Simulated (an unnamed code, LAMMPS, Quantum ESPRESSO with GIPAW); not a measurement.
# Si5Al6Li4H2O22: predicting 1H, 17O and 27Al parameters site by site

The model is a hydrous aluminosilicate glass of 39 atoms, Si5Al6Li4H2O22, relaxed by DFT.

```xyz
39
Lattice="7.6644 -0.1862 -0.1608 -0.1862 7.3688 -0.2974 -0.1608 -0.2974 7.9968" Properties=species:S:1:pos:R:3 pbc="T T T"
Si    6.2659    4.5321    7.7594
Si    5.3560    6.7919    2.8399
Si    0.4384    5.7718    4.0193
Si    6.6996    0.5356    0.4499
Si    2.1375    6.5104    6.5191
Al    4.1091    1.9923    3.8581
Al    1.0760    2.7911    4.9323
Al    1.3107    5.3606    1.3483
Al    4.0097    4.1653    1.5453
Al    6.2145    2.2260    6.0279
Al    3.6529    3.9246    6.3427
Li    1.8578    1.9960    7.5830
Li    1.2399    2.6094    2.1193
Li    4.5588   -0.0234    6.2189
Li    6.4104    3.8464    2.8667
H     2.0009    0.8665    3.6555
H     1.2242    0.4164    0.6864
O     6.1893    0.4339    1.9952
O     1.7021    6.4095    0.0111
O    -0.2835    1.7551    5.1086
O     4.3491    5.7556    2.1425
O     3.4551    5.6246    6.0417
O     0.8936    6.2838    5.4653
O     0.6301    1.2557    0.7553
O     2.3051    3.8999    1.2802
O     5.7726    1.2053    7.4082
O     1.2915    6.4210    2.7892
O     4.7496    0.3905    4.1877
O     6.2075    6.1331    7.4645
O     0.5666    4.1186    3.8410
O     2.8486    0.6427    6.8435
O     4.8282    4.2450   -0.0986
O     4.7277    2.9610    2.5621
O     2.2495    1.8298    3.7279
O     7.2626    4.5310    1.1281
O     2.0663    3.2742    6.2520
O     6.4832    5.8801    3.6416
O     6.8955    3.7643    6.5126
O     4.6492    2.8405    5.3294
```

Atoms are numbered through the whole cell, in this order.

| atom | surroundings | further | mean bond (Å) | bridge angle (°) |
| --- | --- | --- | --- | --- |
| Al6 | Al[4] | next 4 Al, 1 Si (an anion bridges three) | 1.785 | 127 |
| Al7 | Al[4] | next 3 Al, 1 Si | 1.792 | 125 |
| Al8 | Al[4] | next 1 Al, 3 Si | 1.783 | 125 |
| Al9 | Al[4] | next 3 Al, 2 Si (an anion bridges three) | 1.762 | 133 |
| Al10 | Al[4] | next 3 Al, 2 Si (an anion bridges three) | 1.766 | 123 |
| Al11 | Al[4] | next 4 Al, 2 Si (an anion bridges three) | 1.775 | 129 |
| H16 | H on an Al-O-Al bridge | next anion at 1.97 Å | 0.997 | - |
| H17 | H of Si-OH | next anion at 1.57 Å | 1.031 | - |
| O18 | bridging Si-O-Si | - | 1.644 | 144 |
| O19 | bridging Al-O-Si | - | 1.698 | 156 |
| O20 | bridging Al-O-Al | - | 1.719 | 112 |
| O21 | bridging Al-O-Si | - | 1.668 | 150 |
| O22 | bridging Al-O-Si | near 1 Li | 1.698 | 124 |
| O23 | bridging Si-O-Si | - | 1.623 | 147 |
| O24 | Si-OH | near 2 Li | 1.688 | - |
| O25 | bridging Al-O-Al | near 2 Li | 1.757 | 115 |
| O26 | bridging Al-O-Si | near 1 Li | 1.693 | 137 |
| O27 | bridging Al-O-Si | - | 1.710 | 112 |
| O28 | bridging Al-O-Si | near 1 Li | 1.695 | 127 |
| O29 | bridging Si-O-Si | - | 1.630 | 144 |
| O30 | bridging Al-O-Si | near 2 Li | 1.730 | 134 |
| O31 | non-bridging Si-O | near 2 Li | 1.590 | - |
| O32 | O on 3 (AlAlSi) | - | 1.801 | - |
| O33 | bridging Al-O-Al | near 1 Li | 1.732 | 133 |
| O34 | bridging Al-OH-Al | near 1 Li | 1.904 | 121 |
| O35 | bridging Al-O-Si | near 1 Li | 1.730 | 116 |
| O36 | bridging Al-O-Al | near 1 Li | 1.718 | 133 |
| O37 | bridging Si-O-Si | near 1 Li | 1.659 | 146 |
| O38 | bridging Al-O-Si | - | 1.672 | 119 |
| O39 | O on 3 (AlAlAl) | - | 1.797 | - |

**Question.** What NMR parameters does DFT with PBE give for these sites (GIPAW shieldings, PAW field gradients)?

Shifts follow from reference lines fitted to measured solids with this functional and these files. 17O: δ = (263.5 − σ) / 1.182, zero at liquid water, fitted to 7 measured sites in Al2O3, Li2SO4·H2O, MgO, Na2Si2O5 and SiO2, with a scatter of 5.0 ppm (standard error over the points kept); 27Al: δ = (560.1 − σ) / 0.902, zero at aqueous Al3+, fitted to 7 measured sites in Al2O3, Al2PO4(OH)3, Al2SiO5, AlOOH, AlPO4 and Na2Al2B2O7, with a scatter of 4.0 ppm (standard error over the points kept). Those crystals were relaxed in atoms and cell by the unnamed code on the PAW set used for this model (soft_1). The σ that goes into the lines is σ_iso plus the shape term of a spherical sample, 7.8 ppm here. No line is used for 1H: its fit to 5 measured sites scatters by 1.0 ppm, over our bar. Of the shifts, all of 27Al (fitted from 12.6 to 70.3 ppm) lie beyond the fitted range, where the error can exceed the scatter.

σ_iso holds no macroscopic shape term. C_Q is for 2H, 17O and 27Al.

```
atom  σ_iso (ppm)  span (ppm)  δ_iso (ppm)  C_Q (MHz)   η_Q
 Al6        482.2        59.8         77.7      -9.44  0.50
 Al7        482.7       121.3         77.1     -15.26  0.97
 Al8        487.6        45.5         71.7       6.46  0.76
 Al9        483.1        64.8         76.7       9.03  0.22
Al10        479.7        63.9         80.5      -7.61  0.94
Al11        482.4        51.1         77.4      13.35  0.23
 H16        16.13        26.0            -      0.217  0.07
 H17        11.37        34.4            -      0.144  0.12
 O18        189.0        79.9         56.5      -6.33  0.12
 O19        187.3        65.0         57.9      -4.41  0.68
 O20        212.9        36.6         36.2      -2.15  0.52
 O21        200.7        68.4         46.6      -4.59  0.23
 O22        202.8        50.9         44.8      -4.06  0.54
 O23        197.9        81.3         48.9      -6.07  0.17
 O24        213.2        53.0         36.0       5.88  0.80
 O25        228.1        48.4         23.4       2.30  0.65
 O26        211.1        66.3         37.7      -4.77  0.18
 O27        192.8        52.2         53.2       3.48  0.85
 O28        210.4        61.3         38.4      -3.91  0.83
 O29        187.6        71.9         57.7      -5.82  0.20
 O30        198.9        69.1         48.1      -4.23  0.43
 O31        184.9        53.4         59.9      -2.59  0.24
 O32        193.5        44.6         52.6       5.07  0.60
 O33        223.3        48.1         27.5      -2.73  0.74
 O34        246.0        32.5          8.2      -6.24  0.77
 O35        192.4        54.6         53.6       3.55  0.95
 O36        202.8        47.2         44.8      -3.34  0.92
 O37        201.9        80.3         45.5      -6.07  0.25
 O38        180.5        58.4         63.7      -3.43  0.54
 O39        209.4        40.5         39.2       3.65  0.20
```

Non-bridging oxygens have smaller couplings than bridging ones (mean P_Q 2.6 against 4.4 MHz), as their bonds to the modifiers are more ionic. Al-O-Si bridges have a mean P_Q of 4.3 MHz and Si-O-Si bridges 6.1 MHz, the drop that parts them in ¹⁷O MQMAS. A cell this small, quenched at 10 K/ps, samples local units but gives no reliable shares of them. Strain and the lack of motion tend to raise the couplings of tetrahedral and modifier sites above measured ones. The protons were placed by hand on the quenched network, so some sit on bridging oxygens, where a real glass might have hydrolysed the bridge. In tests on four oxide crystals this set-up gave field gradients 4 to 9 % above those of a second PAW code at oxygen, and 6 % below at Al in corundum. Shieldings of H without the shape term lie 7.8 ppm below those of a spherical sample. Hydrogen's values are less sure: it is a fixed classical nucleus here, and the bulk susceptibility matters on its narrow scale. The k mesh (2×2×2, shifted) is coarse and was not converged for this cell.

Wall times in the study that this comes from, which may hold more runs than are used here (PBE, Li4Al6Si5H2O22, 39 atoms, k-mesh 2×2×2), on shared hosts:

| program | run | cutoff | hardware | wall time |
| --- | --- | --- | --- | --- |
| unnamed code | SCF and fields at the nuclei | 420 eV | 4 threads of Arm Neoverse V1 | 15 s |

Each time is that of one step. Some steps read the files of earlier runs, which need not all be listed here.

[Logs are printed without paths, hosts, clocks, repeated set-up lines and the standing remarks that a program may print on its own settings, such as how far it seeks lower states.]

[Hosts, paths, dates, database ids (printed as entryN), source tags and the programs' standing remarks are cut or masked in the printed files.]

[Where a shifted k mesh is named, it is that of the shielding runs; field gradients and relaxations by the unnamed code can have run on the unshifted mesh.]

[This study's Quantum ESPRESSO runs used a patched development version (8.0dev).]
